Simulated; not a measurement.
## How settings change the result for generalised stacking fault on (112) of a Nb-Li solid solution (54 atoms)

One fixed geometry of generalised stacking fault on (112) of a Nb-Li solid solution (54 atoms) is solved on a ladder of settings. A setting counts as converged where the r.m.s. difference of forces stays under 1 % of the r.m.s. force.

Calculated with an electronic-structure code; Kohn-Sham DFT, PBE, PAW (set soft_2), plane waves.

### 1. Set-up

The cell holds 54 atoms: 30 Nb and 24 Li. Its edges and angles: a = 8.820 Å, b = 4.801 Å, c = 25.166 Å, α = 90.0°, β = 87.8°, γ = 90.0°. It derives from Nb and Li. Bcc Nb lattice (a = 3.3949 Å, the value set for the mixture), cell with z along [112], 3 x 1 x 3 periods; the third cell vector is tilted by 0.333 of 1/2<111> (its sense, twinning or antitwinning, isn't checked) and lengthened by 0.2 Å, so the cell holds one fault; displaced by a Gaussian of 0.01 Å; 24 of 54 Nb sites given to Li at random (lattice constant by Vegard's rule between Nb and Li).

Before any run, some limits are plain. The cell is under 6 Å thick along one periodic direction, so every atom has periodic images of itself close by, which move with it. The host structure and its lattice constant were typed by rule, without a check against the phase diagram.

### 2. Plane-wave single point

This run is the reference for what follows, at a cutoff of 420 eV.

Contents of input.yaml:

```yaml
crystal:
  lattice:
    - [8.82021, 0.0, 0.0]
    - [0.0, 4.80111, 0.0]
    - [0.98001, 0.0, 25.14732]
  atoms:
    - { symbol: Nb, position: [0.55802, 0.99947, 0.99218] }
    - { symbol: Nb, position: [0.22195, 0.00111, 0.99115] }
    - { symbol: Li, position: [0.89088, 0.00176, 0.9917] }
    - { symbol: Nb, position: [0.77276, 0.49721, 0.05379] }
    - { symbol: Nb, position: [0.43898, 0.50134, 0.05439] }
    - { symbol: Li, position: [0.10576, 0.50079, 0.05474] }
    - { symbol: Li, position: [0.87597, 0.00146, 0.10948] }
    - { symbol: Li, position: [0.54207, 0.00013, 0.11046] }
    - { symbol: Nb, position: [0.20847, 0.99986, 0.11033] }
    - { symbol: Nb, position: [0.64899, 0.49904, 0.16508] }
    - { symbol: Li, position: [0.3175, 0.5014, 0.16508] }
    - { symbol: Li, position: [0.98137, 0.49827, 0.1651] }
    - { symbol: Nb, position: [0.75395, 0.99869, 0.22063] }
    - { symbol: Nb, position: [0.42028, 0.00201, 0.21994] }
    - { symbol: Li, position: [0.08573, 0.99825, 0.21994] }
    - { symbol: Li, position: [0.85869, 0.50004, 0.27551] }
    - { symbol: Li, position: [0.52462, 0.49971, 0.27512] }
    - { symbol: Li, position: [0.19031, 0.50076, 0.27439] }
    - { symbol: Li, position: [0.62972, 0.00071, 0.33064] }
    - { symbol: Li, position: [0.29656, 0.00508, 0.33017] }
    - { symbol: Li, position: [0.96413, 0.99838, 0.3307] }
    - { symbol: Nb, position: [0.73538, 0.50104, 0.38487] }
    - { symbol: Nb, position: [0.40248, 0.49757, 0.3858] }
    - { symbol: Li, position: [0.06675, 0.49898, 0.38556] }
    - { symbol: Nb, position: [0.84041, 0.00098, 0.44071] }
    - { symbol: Nb, position: [0.50621, 0.00081, 0.44102] }
    - { symbol: Li, position: [0.17182, 0.00361, 0.44099] }
    - { symbol: Nb, position: [0.61066, 0.501, 0.49625] }
    - { symbol: Nb, position: [0.27786, 0.4988, 0.49601] }
    - { symbol: Li, position: [0.94361, 0.50142, 0.49596] }
    - { symbol: Nb, position: [0.71669, 0.99869, 0.55094] }
    - { symbol: Nb, position: [0.38181, 0.00473, 0.54988] }
    - { symbol: Nb, position: [0.04971, 0.00037, 0.55086] }
    - { symbol: Nb, position: [0.82174, 0.50211, 0.60604] }
    - { symbol: Li, position: [0.48751, 0.50218, 0.6064] }
    - { symbol: Li, position: [0.15393, 0.50218, 0.60614] }
    - { symbol: Nb, position: [0.59244, 0.99371, 0.6612] }
    - { symbol: Li, position: [0.26053, 0.99922, 0.66148] }
    - { symbol: Li, position: [0.92665, 0.00199, 0.66046] }
    - { symbol: Nb, position: [0.69843, 0.49864, 0.71581] }
    - { symbol: Li, position: [0.36675, 0.50163, 0.71604] }
    - { symbol: Nb, position: [0.03265, 0.50192, 0.71598] }
    - { symbol: Nb, position: [0.80416, 0.99908, 0.77107] }
    - { symbol: Nb, position: [0.47061, 0.99828, 0.77183] }
    - { symbol: Nb, position: [0.13802, 0.00102, 0.77176] }
    - { symbol: Nb, position: [0.5755, 0.50165, 0.82658] }
    - { symbol: Nb, position: [0.23952, 0.50277, 0.82574] }
    - { symbol: Li, position: [0.90779, 0.50352, 0.82697] }
    - { symbol: Nb, position: [0.67834, 0.00143, 0.88108] }
    - { symbol: Nb, position: [0.34717, 0.00151, 0.88147] }
    - { symbol: Nb, position: [0.01114, 0.00062, 0.88076] }
    - { symbol: Nb, position: [0.78478, 0.49809, 0.93645] }
    - { symbol: Li, position: [0.45056, 0.50147, 0.93643] }
    - { symbol: Li, position: [0.11815, 0.50072, 0.93671] }
kpoints:
  mp_grid: { grid: [2, 4, 1] }
hamiltonian:
  xc: pbe
scf:
  occupations: { method: fermi_dirac, width: 0.1 }
output:
  forces: true
  stress: true
  populations: true
  dos:
    method: { smearing: { sigma: 0.15 } }
    de: 0.1
    projected: { site_lists: { Li: [Li], Nb: [Nb] } }
  eigenvalues: true
  write_density: true
  write_potential: true
  volumetric_format: npy
```

The run is started by

```bash
dft run input.yaml --threads 4 --pin off --max-ram 8192MiB --backend cpu --events-out ev --progress --plain --runs-dir out
```

Numbers of over 12 decimals in the logs are rounded to 6 here.

Log:

```text
Engine: dft, aarch64-unknown-linux-gnu
Pseudopotentials: kind: paw
Pseudopotential: Nb, paw, valence charge 13, recommended cutoff 420 eV (normal), Nb.paw
Pseudopotential: Li, paw, valence charge 3, recommended cutoff 420 eV (normal), Li.paw
[... 5 lines on functional and potentials left out ...]
Crystal: 54 atoms, lattice volume = 1064.908 Å³
Basis set: ecut = 420 eV, 20745 PW (Γ), exchange–correlation on 120×72×360 points (8 copies of the dense FFT grid, shifted against one another)
Bands: 285, of which v1, the nominal top of the filled ones, is band 231 counted from 1 (230 counted from 0)
Symmetry: 1 space group operations
Space group: P1 (ITA 1), of the structure as read, at distance tolerance 1.0e-4 Å
k-points: 6 of 8 (time reversal used)
[... 5 lines on functional and potentials left out ...]
Initial density: superposition of atomic densities (neutral atoms: chi_scale 0, normalization atom), corrected by the library's trained network
Initial wavefunctions: pseudopotential atomic-orbital guess
Functional: x = pbe(κ = 0.804, μ = 0.219515), c = pbe(β = 0.066725)
SCF iter   1: F=—  HF=-141453.725447 eV  |F-HF|=—  |Δ(HF+E_count)|=         —  Δρ=8.69e-3  dr2=3.41e1  ethr=1.77e-3  ⟨swp⟩=9.7  Hψ=8183  notcnv=0
preconditioner: auto → Kerker (q_TF=auto, 2.374 Å⁻¹)  [metal: Δε(μ)=0.018 eV  Ē_g=2.508 eV  σ=0.100 eV  W_gap=0.04  n_scr=234 (ndim 8)  ℏωp=15.0 eV  f_vac=0.000  D(μ)=65.52/eV (n_scr^D=682)]
SCF iter   2: F=—  HF=-141453.583107 eV  |F-HF|=—  |Δ(HF+E_count)|=   1.42e-1  Δρ=3.71e-3  dr2=5.35e0  ethr=1.77e-3  ⟨swp⟩=1.2  Hψ=1969  notcnv=0
SCF iter   3: F=—  HF=-141453.537324 eV  |F-HF|=—  |Δ(HF+E_count)|=   4.58e-2  Δρ=9.34e-4  dr2=3.99e-2  ethr=1.16e-3  ⟨swp⟩=1.0  Hψ=1710  notcnv=0
SCF iter   4: F=—  HF=-141453.535891 eV  |F-HF|=—  |Δ(HF+E_count)|=   1.43e-3  Δρ=3.07e-4  dr2=3.29e-3  ethr=8.64e-6  ⟨swp⟩=1.7  Hψ=1779  notcnv=0
SCF iter   5: F=—  HF=-141453.535701 eV  |F-HF|=—  |Δ(HF+E_count)|=   1.89e-4  Δρ=1.01e-4  dr2=4.12e-4  ethr=7.12e-7  ⟨swp⟩=2.0  Hψ=2141  notcnv=0
SCF iter   6: F=—  HF=-141453.535686 eV  |F-HF|=—  |Δ(HF+E_count)|=   1.53e-5  Δρ=4.29e-5  dr2=8.33e-5  ethr=8.92e-8  ⟨swp⟩=2.0  Hψ=2131  notcnv=0
SCF iter   7: F=—  HF=-141453.535534 eV  |F-HF|=—  |Δ(HF+E_count)|=   1.52e-4  Δρ=1.15e-5  dr2=4.18e-6  ethr=1.80e-8  ⟨swp⟩=2.0  Hψ=2218  notcnv=0
SCF iter   8: F=—  HF=-141453.535534 eV  |F-HF|=—  |Δ(HF+E_count)|=   3.23e-7  Δρ=3.74e-6  dr2=4.27e-7  ethr=9.05e-10  ⟨swp⟩=2.0  Hψ=2346  notcnv=0
SCF iter   9: F=-141453.535534 eV  HF=-141453.535534 eV  |F-HF|=3.09e-8  |Δ(HF+E_count)|=   3.13e-8  Δρ=1.22e-6  dr2=4.50e-8  ethr=2.16e-11  ⟨swp⟩=12.2  Hψ=10003  notcnv=0
SCF 1 converged in 9 iterations: F = -141453.535534 eV  dr2 = 4.50e-8
  greatest PAW one-centre occupation: 1.000 electrons in one spin orbital (limit 2), on the Li atom at site 47 (counted from 0), in its partial waves of l = 0
SCF converged after 9 iterations
Free energy (F): -141453.535534 eV
Harris-Foulkes:  -141453.535534 eV  (|F-HF|=3.09e-8)
Internal energy: -141451.424328 eV  (E = F + TS)
E sigma→0 (E₀):  -141452.479931 eV
Entropy (-TS):   -2.111205 eV (-39.096 meV/atom)
Fermi energy:    9.214395 eV
--- Per-component energies (eV) ---
  E_band       = -6987.970965
  E_kinetic    = 12198.179020
  E_local      = -53603.490583  (includes V_loc(G=0)·N_el)
  E_nonlocal   = 2819.664945
  E_hartree    = 20865.267390
  E_xc         = -5439.366924
  E_vxc        = -6606.872918  (∫ρ·V_xc dr)
  E_paw        = -92704.175140  (= ΣΔE_a)
  E_vpaw       = -3525.980790  (= ΣTr[D̂ρ^β])
  E_aug_tail   = 0.000581  (compensation charges beyond the density's cutoff)
  E_ewald      = -25587.503617
  E_smearing   = -2.111205  (= −TS)
  E_closure    = -0.000000  (closes the sum)
  Σ components = -141453.535534   (vs F -141453.535534, Δ=0.00e0)
--- Forces (eV/Å), atoms counted from 1 ---
  atom   1  Nb     0.15188398     0.02504237     0.18052563
  atom   2  Nb     1.64940420    -0.00736573     0.75825285
  atom   3  Li     0.09542811    -0.04721860     0.08885331
  atom   4  Nb    -2.21481812     0.06224425    -0.49323173
  atom   5  Nb     0.05203121    -0.01635372    -0.18661841
  atom   6  Li    -0.12700640    -0.00474259    -0.08003037
  atom   7  Li    -0.15045720    -0.04044075     0.08207356
  atom   8  Li     0.38694595     0.00074037    -0.01439299
  atom   9  Nb     1.64974366     0.01988846    -1.31063329
  atom  10  Nb    -0.28580517    -0.01165392     0.07476484
  atom  11  Li    -0.21116792    -0.00549727     0.03672684
  atom  12  Li     0.03512066     0.01014203    -0.12664728
  atom  13  Nb    -2.08875922     0.01687115    -1.01838897
  atom  14  Nb     1.82125657    -0.01216363    -1.14637264
[...]
atom  53  Li    -0.26745173    -0.01093041     0.02202792
  atom  54  Li     0.11004836     0.00128244     0.05545356
  max |Σ_I F_I| component: 8.85e-6 eV/Å
--- Stress (GPa, compression-positive) ---
      -11.167448       0.021574       0.092752
        0.021574      -9.794496       0.037608
        0.092752       0.037608      -9.950555
  P = ⅓ Tr σ = -10.3042 GPa (-103.042 kbar)
--- Band table (eV; the first three rows and the last of 6) ---
  k-point 0: bands = ["-45.8550", "-45.8388", "-45.7462", "-45.7296", [... 269 levels ...], "11.0153", "11.0351", "11.1324", "11.1359", "11.1934", "11.2208", "11.2765", "11.3553", "11.3706", "11.3737", "11.4614", "11.5064"]
[...]
--- Löwdin populations: 54 sites ---
  site symbol       q [e]
     0     Nb     13.0057
     1     Nb     13.1945
     2     Li      2.6405
[...]
53     Li      2.6237
  spilling = 0.008382 (of n_electrons = 462.000000)
```

Wall time 2 min (4 threads of Arm Neoverse V1, shared host); peak memory 4.5 GiB.

Numbers from this run:

```
free energy                             : -141453.5355 eV
free energy per atom                    : -2619.5099 eV/atom
SCF cycles                              : 9
pressure                                : -10.3 GPa
r.m.s. force component                  : 0.5183 eV/Å
longest force                           : 2.428 eV/Å
Fermi energy                            : 9.214 eV
levels partly filled by over 2 per cent : 143
spilling of the projection              : 0.008382
```

The r.m.s. force component of 0.52 eV/Å and the pressure of -10 GPa set the scale for the differences below.

### 3. RPW86 exchange with PBE correlation+rVV10

The model changes to rPW86 exchange with PBE correlation+rVV10: the semilocal functional is swapped along with the treatment of dispersion, so the differences belong to both.

This step: Kohn-Sham DFT, rPW86 exchange with PBE correlation+rVV10, PAW (set soft_2), plane waves.

input.yaml, the sections that differ from step 2:

```yaml
hamiltonian:
  xc: { exchange: rpw86, correlation: pbe }
  dispersion: rvv10
output:
  forces: true
  stress: true
  populations: intrinsic
  dos:
    method: { smearing: { sigma: 0.15 } }
    de: 0.1
    projected: { site_lists: { Li: [Li], Nb: [Nb] } }
  eigenvalues: true
# crystal, kpoints, scf: as in step 2
```

Log:

```text
[...]
Crystal: 54 atoms, lattice volume = 1064.908 Å³
Basis set: ecut = 420 eV, 20745 PW (Γ), exchange–correlation on 144×72×384 points (8 copies of the dense FFT grid, shifted against one another)
Bands: 285, of which v1, the nominal top of the filled ones, is band 231 counted from 1 (230 counted from 0)
Symmetry: 1 space group operations
[...]
k-points: 6 of 8 (time reversal used)
[... 3 lines on functional and potentials left out ...]
rVV10 density: all electrons in the spheres
[...]
SCF iter   1: F=—  HF=-142574.981030 eV  |F-HF|=—  |Δ(HF+E_count)|=         —  Δρ=8.53e-3  dr2=2.32e1  ethr=1.77e-3  ⟨swp⟩=9.5  Hψ=7628  notcnv=0
[...]
SCF iter   9: F=—  HF=-142574.798436 eV  |F-HF|=—  |Δ(HF+E_count)|=   1.43e-8  Δρ=1.21e-6  dr2=1.06e-7  ethr=1.64e-10  ⟨swp⟩=2.0  Hψ=2170  notcnv=0
SCF iter  10: F=-142574.798436 eV  HF=-142574.798436 eV  |F-HF|=3.90e-9  |Δ(HF+E_count)|=  5.24e-10  Δρ=3.97e-7  dr2=5.46e-9  ethr=2.16e-11  ⟨swp⟩=7.5  Hψ=4901  notcnv=0
SCF 1 converged in 10 iterations: F = -142574.798436 eV  dr2 = 5.46e-9
[...]
SCF converged after 10 iterations
Free energy (F): -142574.798436 eV
[...]
Internal energy: -142572.687287 eV  (E = F + TS)
E sigma→0 (E₀):  -142573.742862 eV
Entropy (-TS):   -2.111149 eV (-39.095 meV/atom)
Fermi energy:    9.274917 eV
[...]
Σ components = -142574.798436   (vs F -142574.798436, Δ=0.00e0)
--- Forces (eV/Å), atoms counted from 1 ---
  atom   1  Nb     0.25603312     0.02531021     0.20708255
  atom   2  Nb     1.45206610    -0.00667097     0.73586923
  atom   3  Li     0.10456119    -0.04827189     0.10375443
  atom   4  Nb    -1.98071997     0.06191581    -0.46492986
[...]
atom  54  Li     0.10532852     0.00126181     0.06719480
  max |Σ_I F_I| component: 2.38e-3 eV/Å
--- Stress (GPa, compression-positive) ---
      -10.199514       0.017143       0.110998
        0.017143      -8.950864       0.030511
        0.110998       0.030511      -9.058488
  P = ⅓ Tr σ = -9.4030 GPa (-94.030 kbar)
--- Band table (eV; the first three rows and the last of 6) ---
[...]
--- intrinsic populations: 54 sites ---
  site symbol       q [e]
     0     Nb     13.0973
     1     Nb     13.3221
     2     Li      2.6635
[...]
53     Li      2.6436
  spilling = 0.000000 (of n_electrons = 462.000000)
```

The job ended after 2.1 min (4 threads; peak memory 4.9 GiB).

Keys that differ from the reference: hamiltonian.dispersion = "rvv10", hamiltonian.xc removed, hamiltonian.xc.correlation = "pbe" and hamiltonian.xc.exchange = "rpw86".

Forces differ from the reference by 69 meV/Å r.m.s., 13 % of their size; the pressure by +0.90 GPa.

### 4. Functional RPBE

This functional strengthens the gradient correction of exchange, which tends to weaken binding against PBE.

This step: Kohn-Sham DFT, RPBE, PAW (set soft_2), plane waves.

input.yaml, the sections that differ from step 3:

```yaml
hamiltonian:
  xc: rpbe
output:
  forces: true
  stress: true
  populations: true
  dos:
    method: { smearing: { sigma: 0.1 } }
    de: 0.1
    projected: { site_lists: { Li: [Li], Nb: [Nb] } }
  eigenvalues: true
# crystal, kpoints, scf: as in step 3
```

Log:

```text
[...]
Crystal: 54 atoms, lattice volume = 1064.908 Å³
Basis set: ecut = 420 eV, 20745 PW (Γ), exchange–correlation on 120×72×360 points (8 copies of the dense FFT grid, shifted against one another)
Bands: 285, of which v1, the nominal top of the filled ones, is band 231 counted from 1 (230 counted from 0)
Symmetry: 1 space group operations
[...]
k-points: 6 of 8 (time reversal used)
[...]
SCF iter   1: F=—  HF=-141680.161944 eV  |F-HF|=—  |Δ(HF+E_count)|=         —  Δρ=8.86e-3  dr2=3.47e1  ethr=1.77e-3  ⟨swp⟩=9.7  Hψ=8103  notcnv=0
[...]
SCF iter   8: F=—  HF=-141679.967457 eV  |F-HF|=—  |Δ(HF+E_count)|=   1.52e-4  Δρ=4.59e-6  dr2=7.55e-7  ethr=1.42e-9  ⟨swp⟩=2.2  Hψ=3055  notcnv=0
SCF iter   9: F=-141679.967457 eV  HF=-141679.967457 eV  |F-HF|=7.02e-8  |Δ(HF+E_count)|=   3.30e-8  Δρ=1.47e-6  dr2=9.36e-8  ethr=2.16e-11  ⟨swp⟩=8.5  Hψ=5852  notcnv=0
SCF 1 converged in 9 iterations: F = -141679.967457 eV  dr2 = 9.36e-8
[...]
SCF converged after 9 iterations
Free energy (F): -141679.967457 eV
[...]
Internal energy: -141677.860415 eV  (E = F + TS)
E sigma→0 (E₀):  -141678.913936 eV
Entropy (-TS):   -2.107043 eV (-39.019 meV/atom)
Fermi energy:    9.302120 eV
[...]
Σ components = -141679.967457   (vs F -141679.967457, Δ=0.00e0)
--- Forces (eV/Å), atoms counted from 1 ---
  atom   1  Nb     0.18315078     0.02544703     0.19484790
  atom   2  Nb     1.59843918    -0.00741971     0.77055095
  atom   3  Li     0.11090747    -0.04900312     0.10535291
  atom   4  Nb    -2.14596092     0.06412805    -0.48020822
[...]
atom  54  Li     0.11849786     0.00145393     0.07280978
  max |Σ_I F_I| component: 3.10e-5 eV/Å
--- Stress (GPa, compression-positive) ---
       -9.464636       0.021188       0.099047
        0.021188      -8.094123       0.037356
        0.099047       0.037356      -8.231991
  P = ⅓ Tr σ = -8.5969 GPa (-85.969 kbar)
--- Band table (eV; the first three rows and the last of 6) ---
[...]
--- Löwdin populations: 54 sites ---
  site symbol       q [e]
     0     Nb     13.0034
     1     Nb     13.1911
     2     Li      2.6440
[...]
53     Li      2.6266
  spilling = 0.008372 (of n_electrons = 462.000000)
```

Run time: 1.8 min. Hardware: 4 threads; peak memory 4.5 GiB.

Forces differ from the reference by 23 meV/Å r.m.s., 4.5 % of their size; the pressure by +1.7 GPa.

### 5. Cutoff 300 eV

The basis is cut, and this run measures the price in accuracy. It goes from 420 to 300 eV.

This step: Kohn-Sham DFT, PBE, PAW (set soft_2), plane waves.

input.yaml, as its differences from that of step 4:

```diff
@@ -10,3 +10,3 @@
 hamiltonian:
-  xc: rpbe
+  xc: pbe
 scf:
@@ -22 +22,3 @@
   eigenvalues: true
+basis:
+  ecutwfc: "300 eV"
```

Log:

```text
Warning: basis.ecutwfc = 300 eV is below the records' recommended 420 eV, and the density's cutoff is lower with it unless basis.ecutrho_ratio is high enough to keep the records' density cutoff: compare with a run at a higher cutoff
[...]
Crystal: 54 atoms, lattice volume = 1064.908 Å³
Basis set: ecut = 300 eV, 12573 PW (Γ), exchange–correlation on 100×60×288 points (8 copies of the dense FFT grid, shifted against one another)
Bands: 285, of which v1, the nominal top of the filled ones, is band 231 counted from 1 (230 counted from 0)
Symmetry: 1 space group operations
[...]
k-points: 6 of 8 (time reversal used)
[...]
SCF iter   1: F=—  HF=-141452.706804 eV  |F-HF|=—  |Δ(HF+E_count)|=         —  Δρ=8.78e-3  dr2=3.32e1  ethr=1.77e-3  ⟨swp⟩=9.8  Hψ=8127  notcnv=0
[...]
SCF iter   9: F=-141452.494297 eV  HF=-141452.494297 eV  |F-HF|=2.16e-8  |Δ(HF+E_count)|=   2.67e-8  Δρ=1.07e-6  dr2=3.17e-8  ethr=2.16e-11  ⟨swp⟩=7.7  Hψ=5467  notcnv=0
SCF 1 converged in 9 iterations: F = -141452.494297 eV  dr2 = 3.17e-8
[...]
SCF converged after 9 iterations
Free energy (F): -141452.494297 eV
[...]
Internal energy: -141450.383262 eV  (E = F + TS)
E sigma→0 (E₀):  -141451.438780 eV
Entropy (-TS):   -2.111035 eV (-39.093 meV/atom)
Fermi energy:    9.215880 eV
[...]
--- Forces (eV/Å), atoms counted from 1 ---
  atom   1  Nb     0.15773564     0.02413785     0.18048870
  atom   2  Nb     1.65175116    -0.00743378     0.75442868
  atom   3  Li     0.09625277    -0.04704955     0.08840530
  atom   4  Nb    -2.21781520     0.06239455    -0.49402601
  atom   5  Nb     0.04550210    -0.01611883    -0.18546291
  atom   6  Li    -0.12819409    -0.00471125    -0.07923573
  atom   7  Li    -0.15103658    -0.04029886     0.08201345
  atom   8  Li     0.38826620     0.00072356    -0.01431032
  atom   9  Nb     1.65207548     0.01990406    -1.30899546
  atom  10  Nb    -0.28542874    -0.01106269     0.07538332
  atom  11  Li    -0.21097394    -0.00544125     0.03691393
  atom  12  Li     0.03562733     0.01017015    -0.12712919
  atom  13  Nb    -2.08872527     0.01667543    -1.01891766
  atom  14  Nb     1.82042300    -0.01258580    -1.14598169
[...]
atom  53  Li    -0.26849628    -0.01085039     0.02139256
  atom  54  Li     0.11093627     0.00126862     0.05578020
  max |Σ_I F_I| component: 8.22e-6 eV/Å
--- Stress (GPa, compression-positive) ---
      -11.191296       0.022056       0.091821
        0.022056      -9.801952       0.038754
        0.091821       0.038754      -9.955900
  P = ⅓ Tr σ = -10.3164 GPa (-103.164 kbar)
--- Band table (eV; the first three rows and the last of 6) ---
[...]
--- Löwdin populations: 54 sites ---
  site symbol       q [e]
     0     Nb     13.0067
     1     Nb     13.1954
     2     Li      2.6400
[...]
53     Li      2.6232
  spilling = 0.008350 (of n_electrons = 462.000000)
```

The job ended after 70 s (4 threads; peak memory 3 GiB).

The program notes that the cutoff lies under the one recommended for these potentials.

Forces differ from the reference by 1.2 meV/Å r.m.s., 0.24 % of their size, well within a tolerance of 1 %; the energy by +19 meV/atom. The setting is coarser than the default on purpose.

[end of part 1 of 3]

[Logs are printed without paths, hosts, clocks, repeated set-up lines and the standing remarks that a program may print on its own settings, such as how far it seeks lower states.]

[Hosts, paths, dates, database ids (printed as entryN), source tags and the programs' standing remarks are cut or masked in the printed files.]
